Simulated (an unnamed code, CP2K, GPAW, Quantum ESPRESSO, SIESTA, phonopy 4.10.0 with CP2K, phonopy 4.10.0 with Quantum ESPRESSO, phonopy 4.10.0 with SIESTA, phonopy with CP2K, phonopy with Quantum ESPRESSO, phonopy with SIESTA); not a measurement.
## TlMo (Pm-3m): zone-centre modes from displaced atoms

Wanted: relaxed cell and Γ modes of TlMo (Pm-3m), from more than one program.

Calculated with Quantum ESPRESSO 7.5; DFT LDA, scalar-relativistic, plane waves, JTH PAW pseudopotentials (first level).

Most raw output is cut from this account.

The structure was built from a prototype and need not be the compound's stable phase.

**1. The starting structure**

Symmetry: Pm-3m, No. 221, cubic system. The conventional cell has a = 3.486 Å, b = 3.486 Å, c = 3.486 Å, α = 90.00°, β = 90.00°, γ = 90.00°. Mo has 8 Tl at 3.02 Å nearest. Nearest to Tl lie 8 Mo at 3.02 Å. Farther neighbours are not listed.

As a file:

```cif
data_structure
_symmetry_space_group_name_H-M 'Pm-3m'
_symmetry_Int_Tables_number 221
_cell_length_a 3.4862
_cell_length_b 3.4862
_cell_length_c 3.4862
_cell_angle_alpha 90.000
_cell_angle_beta 90.000
_cell_angle_gamma 90.000
_cell_volume 42.37
loop_
_atom_site_label
_atom_site_type_symbol
_atom_site_symmetry_multiplicity
_atom_site_Wyckoff_symbol
_atom_site_fract_x
_atom_site_fract_y
_atom_site_fract_z
_atom_site_occupancy
Mo1 Mo 1 a 0.00000 0.00000 0.00000 1
Tl1 Tl 1 b 0.50000 0.50000 0.50000 1
```

**2. A probe with smearing**

A cheap run with smearing and empty bands tells whether the crystal has a gap, which sets the smearing width and the k meshes later on.

This step: DFT LDA, scalar-relativistic, plane waves, PAW; PAW set soft_1 (unnamed code).

input.yaml

```yaml
crystal:
  lattice:
    - [3.4862042, 0.0, 0.0]
    - [0.0, 3.4862042, 0.0]
    - [0.0, 0.0, 3.4862042]
  atoms:
    - { symbol: Mo, position: [0.0, 0.0, 0.0] }
    - { symbol: Tl, position: [0.5, 0.5, 0.5] }
kpoints:
  mp_grid: { grid: [6, 6, 6] }
hamiltonian:
  xc: lda
  pseudopotentials: { kind: paw, paw: { folder: soft_1 }, xc_functional: pbe }
scf:
  occupations: { method: gaussian, width: 0.1 }
output:
  forces: true
  stress: true
  eigenvalues: true
```

On the command line:

```console
> dft run input.yaml --threads 4 --pin off --max-ram 9216MiB --backend cpu --events-out ev --progress --plain --runs-dir out
```

It took 0.8 s on 4 threads of Arm Neoverse V1, shared host; peak memory 0.28 GiB.

Numbers from this step:

```
pressure          : -19.54 GPa
volume per atom   : 21.19 Å³
gap on the k-mesh : 0 eV
```

No gap opens on this mesh, so smearing is kept; the start stands at -20 GPa.

**3. The level's own cell, Quantum ESPRESSO LDA**

A level has its own equilibrium cell, which is sought here; levels that aren't relaxed below take the first one's cell. Plane waves with JTH PAW potentials: the basis doesn't move with the atoms and converges with the cutoff.

This step: DFT LDA, scalar-relativistic, plane waves, JTH PAW pseudopotentials (Quantum ESPRESSO 7.5).

relax.py

```python
import os
import numpy as np
from ase.io import read, write
from ase.calculators.espresso import Espresso, EspressoProfile
from ase.constraints import FixSymmetry
from ase.optimize import BFGS
from ase.filters import FrechetCellFilter

def calculator(label):
    return Espresso(profile=EspressoProfile(command='mpirun -n 4 pw.x -nk 4', pseudo_dir=os.path.abspath('pseudo')), directory=label,
                    pseudopotentials={'Mo': 'Mo.upf', 'Tl': 'Tl.upf'}, kpts=(12, 12, 12),
                    input_data=dict(ecutwfc=54.0, ecutrho=270.0, occupations='smearing', smearing='fd', degauss=0.00735, conv_thr=1e-10,
                                    mixing_beta=0.7, electron_maxstep=200, tprnfor=True, tstress=True, disk_io='none'))

atoms = read('POSCAR')
atoms.set_constraint(FixSymmetry(atoms, symprec=1e-3))
atoms.calc = calculator('relax')
opt = BFGS(FrechetCellFilter(atoms), trajectory='relax.traj')
if not opt.run(fmax=0.002, steps=80):
    raise RuntimeError('relaxation not converged')
print('cell', atoms.cell.cellpar().round(4), 'volume per atom', round(atoms.get_volume() / len(atoms), 4))
```

POSCAR

```
Mo Tl
 1.0000000000000000
     3.4862042000000000    0.0000000000000000    0.0000000000000000
     0.0000000000000000    3.4862042000000000    0.0000000000000000
     0.0000000000000000    0.0000000000000000    3.4862042000000000
 Mo  Tl 
   1   1
Direct
  0.0000000000000000  0.0000000000000000  0.0000000000000000
  0.5000000000000000  0.5000000000000000  0.5000000000000000
```

On the command line:

```console
> python relax.py
```

The steps of the relaxation:

```
step  energy less that of the first step (eV)  volume (Å³)
   1                                   0.0000        42.37
   2                                  -0.2510        40.06
   3                                  -0.4551        33.78
   4                                  -0.4997        35.66
   5                                  -0.5003        35.36
   6                                  -0.5003        35.34
```

```
conventional cell, symmetrised  before  after   change
                         a (Å)   3.486  3.282   -5.9 %
                         b (Å)   3.486  3.282   -5.9 %
                         c (Å)   3.486  3.282   -5.9 %
              volume (Å³/atom)   21.19  17.67  -16.6 %
```

Final coordinates:

```xyz
2
Lattice="3.2816 0.0000 0.0000 0.0000 3.2816 0.0000 0.0000 0.0000 3.2816" Properties=species:S:1:pos:R:3 pbc="T T T"
Mo    0.0000    0.0000    0.0000
Tl    1.6408    1.6408    1.6408
```

Numbers from this step:

```
volume per atom : 17.67 Å³
```

The cutoff is raised for this step, since the stress converges more slowly than the forces and a low one would shrink the cell.

**4. Displaced cells, Quantum ESPRESSO LDA (own cell)**

At the zone centre all cells move alike, so single atoms of the unit cell are moved, by 0.03 Å along the few directions that symmetry leaves unlike.

forces.py

```python
import os
import numpy as np
from ase.io import read, write
from ase.calculators.espresso import Espresso, EspressoProfile
from glob import glob

def calculator(label):
    return Espresso(profile=EspressoProfile(command='mpirun -n 4 pw.x -nk 4', pseudo_dir=os.path.abspath('pseudo')), directory=label,
                    pseudopotentials={'Mo': 'Mo.upf', 'Tl': 'Tl.upf'}, kpts=(12, 12, 12),
                    input_data=dict(ecutwfc=40.0, ecutrho=200.0, occupations='smearing', smearing='fd', degauss=0.00735, conv_thr=1e-10,
                                    mixing_beta=0.7, electron_maxstep=200, tprnfor=True, tstress=False, disk_io='none'))

forces = []
for name in sorted(glob('POSCAR-*')):
    atoms = read(name, format='vasp')
    atoms.calc = calculator(name.replace('POSCAR', 'disp'))
    forces.append(atoms.get_forces())
    print(name, 'energy', round(atoms.get_potential_energy(), 6), 'eV  largest force', round(float(abs(forces[-1]).max()), 5), 'eV/A', flush=True)
np.save('forces.npy', np.array(forces))
```

POSCAR

```
Mo Tl
 1.0000000000000000
     3.2815911999999998    0.0000000000000000    0.0000000000000000
     0.0000000000000000    3.2815911999999998    0.0000000000000000
     0.0000000000000000    0.0000000000000000    3.2815911999999998
 Mo  Tl 
   1   1
Direct
  0.0000000000000000  0.0000000000000000  0.0000000000000000
  0.5000000000000000  0.5000000000000000  0.5000000000000000
```

displace.py

```python
import phonopy
from phonopy.interface.calculator import read_crystal_structure, write_supercells_with_displacements

cell, info = read_crystal_structure('POSCAR', interface_mode='vasp')
ph = phonopy.Phonopy(cell, supercell_matrix=[1, 1, 1], primitive_matrix='P')
ph.generate_displacements(distance=0.03)
write_supercells_with_displacements('vasp', ph.supercell, ph.supercells_with_displacements)
ph.save('phonopy_disp.yaml')
print(len(ph.supercells_with_displacements), 'displaced supercells of', len(ph.supercell), 'atoms')
```

On the command line:

```console
> python displace.py
> python forces.py
```

The largest force component is 0.29 eV/Å. The forces are taken at 40 Ry, well under the cutoff of the relaxation, so they carry a larger basis error.

**5. From forces to phonons, Quantum ESPRESSO LDA (own cell)**

Forces over shifts give the constants, symmetry fills in the rest, and the drift of the forces is removed so that the acoustic modes vanish at Γ.

phonons.py

```python
import numpy as np
import phonopy

ph = phonopy.load('phonopy_disp.yaml', produce_fc=False, is_nac=False)
f = np.load('forces.npy')
ph.forces = f - f.mean(axis=1, keepdims=True)
ph.produce_force_constants()
ph.symmetrize_force_constants()
ph.run_qpoints([[0, 0, 0]])
print('THz', np.round(ph.qpoints.frequencies[0], 3))
ph.set_irreps([0, 0, 0], degeneracy_tolerance=0.05)
ph.show_irreps()
```

On the command line:

```console
> python phonons.py
```

Worked out from the results:

| Property | Result |
| --- | --- |
| highest optical zone-centre mode (no LO-TO term) | 198.9 cm⁻¹ |
| lowest optical zone-centre mode | 198.9 cm⁻¹ |

No LO-TO term; unit eigenvectors of the mass-weighted matrix. Modes at Γ, with each element's share of the kinetic energy:

```
mode  frequency (cm⁻¹)  symmetry  Mo %  Tl %
   1               0.0       T1u    32    68
   2               0.0       T1u    32    68
   3               0.0       T1u    32    68
   4             198.9       T1u    68    32
   5             198.9       T1u    68    32
   6             198.9       T1u    68    32
```

Displacements in mode 4 (198.9 cm⁻¹), the largest set to 1:
```
Mo1  0.00  0.00  1.00
Tl2  0.00  0.00 -0.47
```

The lowest optical mode at Γ lies at 199 cm⁻¹.

**6. Displaced cells, SIESTA LDA TZP**

Strictly confined atomic orbitals (TZP) keep the basis small; forces then carry an error of the basis and a ripple from the real-space grid.

This step: DFT LDA, numerical atomic orbitals (TZP), PseudoDojo norm-conserving pseudopotentials converted to PSML (SIESTA 5.4.2).

forces.py

```python
import os
import numpy as np
from ase.io import read, write
from ase.units import Rydberg
from ase.calculators.siesta import Siesta
from ase.calculators.siesta.parameters import Species
from glob import glob

def calculator(label):
    return Siesta(label='siesta', directory=label, command='mpirun -n 4 siesta < PREFIX.fdf > PREFIX.out', xc='PW92', basis_set='TZP',
                  energy_shift=0.002 * Rydberg, mesh_cutoff=800 * Rydberg, spin='non-polarized', pseudo_path=os.path.abspath('pseudo'), symlink_pseudos=True,
                  species=[Species(symbol=e, basis_set='TZP', pseudopotential=e + '.psml') for e in ['Mo', 'Tl']],
                  fdf_arguments={'kgrid.MonkhorstPack': ['12 0 0 0.0', '0 12 0 0.0', '0 0 12 0.0'], 'SCF.DM.Tolerance': 1e-6, 'MaxSCFIterations': 200, 'SCF.MustConverge': True,
                                 'ElectronicTemperature': '0.1 eV', 'SCF.Mixer.Weight': 0.2, 'SCF.Mixer.History': 8, 'Diag.ParallelOverK': True,
                                 'Grid.CellSampling': ['0.5 0.5 0.0', '0.5 0.0 0.5', '0.0 0.5 0.5']})

forces = []
for name in sorted(glob('POSCAR-*')):
    atoms = read(name, format='vasp')
    atoms.calc = calculator(name.replace('POSCAR', 'disp'))
    forces.append(atoms.get_forces())
    print(name, 'energy', round(atoms.get_potential_energy(), 6), 'eV  largest force', round(float(abs(forces[-1]).max()), 5), 'eV/A', flush=True)
np.save('forces.npy', np.array(forces))
```

POSCAR is that of step 4.

displace.py is that of step 4.

On the command line:

```console
> python displace.py
> python forces.py
```

Numbers from this step:

| Item | Value |
| --- | --- |
| net force left over, by displaced cell | 4.00e-5, 1.10e-4 eV/Å |

The largest force component is 0.31 eV/Å.

**7. From forces to phonons, SIESTA LDA TZP**

phonons.py is that of step 5.

On the command line:

```console
> python phonons.py
```

Worked out from the results:

```
highest optical zone-centre mode (no LO-TO term) : 207.3 cm⁻¹
lowest optical zone-centre mode                  : 207.3 cm⁻¹
```

No LO-TO term; unit eigenvectors of the mass-weighted matrix. Modes at Γ, with each element's share of the kinetic energy:

```
mode  frequency (cm⁻¹)  symmetry  Mo %  Tl %
   1               0.0       T1u    32    68
   2               0.0       T1u    32    68
   3               0.0       T1u    32    68
   4             207.3       T1u    68    32
   5             207.3       T1u    68    32
   6             207.3       T1u    68    32
```

The highest optical mode goes from 199 cm⁻¹ in the first level to 207 cm⁻¹ in the same cell.

**8. Side by side: Quantum ESPRESSO LDA JTH PAW 40 (own cell) and SIESTA LDA TZP**

Both runs label their modes, so like is set beside like.

Worked out from the results:

```
root-mean-square difference : 8.45 cm⁻¹
largest difference          : 8.45 cm⁻¹
```

Optical modes, paired by symmetry label. Frequencies side by side, by row:

```
q (reciprocal lattice)  mode  Quantum ESPRESSO LDA JTH PAW 40 (own cell) (cm⁻¹)  SIESTA LDA TZP (cm⁻¹)
                 0 0 0     4                                              198.9                  207.3
                 0 0 0     5                                              198.9                  207.3
                 0 0 0     6                                              198.9                  207.3
```

The largest difference on the solved modes is 8.4 cm⁻¹, 4.2 % of the first level's highest frequency, on a mode that goes from 199 to 207 cm⁻¹.

**9. Displaced cells, GPAW LDA dzp**

Atomic orbitals (dzp) on a grid make a smaller and less complete basis than plane waves.

This step: DFT LDA, scalar-relativistic, numerical atomic orbitals (dzp), GPAW PAW setups (GPAW 26.7.0).

forces.py

```python
import os
import numpy as np
from ase.io import read, write
from gpaw import GPAW, FermiDirac
from glob import glob
from ase.parallel import parprint, world

def calculator(label):
    return GPAW(mode='lcao', basis='dzp', h=0.14, xc='LDA', kpts={'size': (12, 12, 12), 'gamma': True},
                occupations=FermiDirac(0.1), convergence={'density': 1e-7}, maxiter=200, txt=label + '.txt')

forces = []
for name in sorted(glob('POSCAR-*')):
    atoms = read(name, format='vasp')
    atoms.calc = calculator(name.replace('POSCAR', 'disp'))
    forces.append(atoms.get_forces())
    parprint(name, 'energy', round(atoms.get_potential_energy(), 6), 'eV  largest force', round(float(abs(forces[-1]).max()), 5), 'eV/A', flush=True)
if world.rank == 0:
    np.save('forces.npy', np.array(forces))
```

POSCAR is that of step 6.

displace.py is that of step 6.

On the command line:

```console
> python displace.py
> mpirun -n 4 gpaw python forces.py
```

The run was cut off at its time limit.

The time allotted to this level ran out, so this level gives no phonons.

**10. Displaced cells, CP2K GFN1-xTB**

Extended tight binding keeps a minimal basis and fitted matrix elements, to save cost against DFT; its parameters were fitted to molecules.

This step: GFN1-xTB tight binding, periodic (CP2K 2026.2).

forces.py

```python
import os
import numpy as np
from ase.io import read, write
from ase.calculators.cp2k import CP2K
from glob import glob

INP = '''&FORCE_EVAL
 &DFT
  &QS
   METHOD xTB
   EPS_DEFAULT 1E-12
   &XTB
    GFN_TYPE 1
    DO_EWALD T
    CHECK_ATOMIC_CHARGES F
   &END
  &END
  &POISSON
   &EWALD
    EWALD_TYPE SPME
    ALPHA 1.0
    GMAX 75
   &END
  &END
  &KPOINTS
   SCHEME MONKHORST-PACK 12 12 12
   GAMMA_CENTERED T
  &END
  &SCF
   EPS_SCF 1E-6
   SCF_GUESS ATOMIC
   ADDED_MOS 8
   &DIAGONALIZATION
   &END
   &MIXING
    METHOD BROYDEN_MIXING
    ALPHA 0.2
    NBUFFER 10
   &END
   &SMEAR
    METHOD FERMI_DIRAC
    ELECTRONIC_TEMPERATURE 1160
   &END
  &END
 &END
&END'''

def calculator(label):
    return CP2K(command='mpirun -n 4 cp2k.psmp -s', label=label, xc=None, basis_set=None, basis_set_file=None, potential_file=None,
                pseudo_potential=None, cutoff=None, max_scf=200, poisson_solver=None, stress_tensor=False, print_level='MEDIUM', inp=INP)

forces = []
for name in sorted(glob('POSCAR-*')):
    atoms = read(name, format='vasp')
    atoms.calc = calculator(name.replace('POSCAR', 'disp'))
    forces.append(atoms.get_forces())
    print(name, 'energy', round(atoms.get_potential_energy(), 6), 'eV  largest force', round(float(abs(forces[-1]).max()), 5), 'eV/A', flush=True)
    atoms.calc.close()
np.save('forces.npy', np.array(forces))
```

POSCAR is that of step 9.

displace.py is that of step 9.

On the command line:

```console
> python displace.py
> python forces.py
```

Worked out from the results:

```yaml
net_force_left_over_by_displaced_cell: 0, 0 eV/Å
```

The largest force component is 0.32 eV/Å.

**11. Force constants by phonopy, CP2K GFN1-xTB**

phonons.py is that of step 7.

On the command line:

```console
> python phonons.py
```

Numbers from this step:

```yaml
highest_optical_zone_centre_mode_no_lo_to_term: 210.1 cm⁻¹
lowest_optical_zone_centre_mode: 210.1 cm⁻¹
```

No LO-TO term; unit eigenvectors of the mass-weighted matrix. The modes at Γ (shares of kinetic energy by element, %):

```
mode  frequency (cm⁻¹)  symmetry  Mo %  Tl %
   1               0.0       T1u    32    68
   2               0.0       T1u    32    68
   3               0.0       T1u    32    68
   4             210.1       T1u    68    32
   5             210.1       T1u    68    32
   6             210.1       T1u    68    32
```

The highest optical mode goes from 199 cm⁻¹ in the first level to 210 cm⁻¹ in the same cell, which was relaxed with LDA and not with GFN1-xTB.

**12. Side by side: Quantum ESPRESSO LDA JTH PAW 40 (own cell) and CP2K GFN1-xTB**

Numbers from this step:

```
root-mean-square difference : 11.22 cm⁻¹
largest difference          : 11.22 cm⁻¹
```

Optical modes, paired by symmetry label. Frequencies side by side, by row:

```
q (reciprocal lattice)  mode  Quantum ESPRESSO LDA JTH PAW 40 (own cell) (cm⁻¹)  CP2K GFN1-xTB (cm⁻¹)
                 0 0 0     4                                              198.9                 210.1
                 0 0 0     5                                              198.9                 210.1
                 0 0 0     6                                              198.9                 210.1
```

The largest difference on the solved modes is 11.2 cm⁻¹, 5.6 % of the first level's highest frequency, on a mode that goes from 199 to 210 cm⁻¹.

**13. The ladder**

Results are set side by side.

Optical modes at the zone centre, no LO-TO term. Levels:

```
                                     level  volume (Å³/atom)  highest (cm⁻¹)  median (cm⁻¹)  lowest optical (cm⁻¹)  imaginary modes
Quantum ESPRESSO LDA JTH PAW 40 (own cell)             17.67           198.9          198.9                  198.9                0
                            SIESTA LDA TZP             17.67           207.3          207.3                  207.3                0
                             CP2K GFN1-xTB             17.67           210.1          210.1                  210.1                0
```

The highest mode spans 198.9 to 210.1 cm⁻¹ over the rows.

**14. Summary of results**

| Item | Value |
| --- | --- |
| space group after relaxation | Pm-3m |
| highest and lowest optical mode, Quantum ESPRESSO LDA JTH PAW 40 (own cell) | 199 and 199 cm⁻¹ |
| highest and lowest optical mode, SIESTA LDA TZP | 207 and 207 cm⁻¹ |
| highest and lowest optical mode, CP2K GFN1-xTB | 210 and 210 cm⁻¹ |
| highest optical zone-centre mode (no LO-TO term) (first level) | 198.9 cm⁻¹ |

With Quantum ESPRESSO LDA the optical modes of TlMo at the zone centre lie at 199 cm⁻¹, so it is stable at Γ. In the first level's cell, SIESTA LDA TZP misses Quantum ESPRESSO LDA JTH PAW 40 by 4.2 %, and CP2K GFN1-xTB, the farthest, misses it by 5.6 % of its highest frequency (root mean square). SIESTA LDA TZP and CP2K GFN1-xTB stand 1.4 % apart by the same measure, nearer to each other than either is to the first. No phonons were obtained from GPAW LDA dzp. No row of the table has an imaginary mode at the zone centre; other wavevectors were not solved. Fitted and semiempirical models are trusted only near the systems that they were fitted to. These are harmonic frequencies at zero temperature: anharmonic shifts and linewidths and thermal expansion are left out. Spin-orbit coupling is left out, which can matter for the heavy elements here. In a metal the frequencies hang on the k mesh and the smearing, most of all near Kohn anomalies. The runs are without spin polarisation, although the cell has an odd electron count or an open d or f shell, so a magnetic state was not tested. The unnamed code's run uses PAW files made for PBE under another functional. The structure is a hypothetical one, built on a prototype. The electrons are smeared by 0.0999611 and 0.1 eV in the forces, which acts like an electron temperature; in a metal or semimetal, modes can move by several per cent with it and with the k mesh.

[Host names and launcher messages were left out of these logs when they were recorded.]

[Logs are printed without paths, hosts, clocks, repeated set-up lines and the standing remarks that a program may print on its own settings, such as how far it seeks lower states.]

[Hosts, paths, dates, database ids (printed as entryN), source tags and the programs' standing remarks are cut or masked in the printed files.]
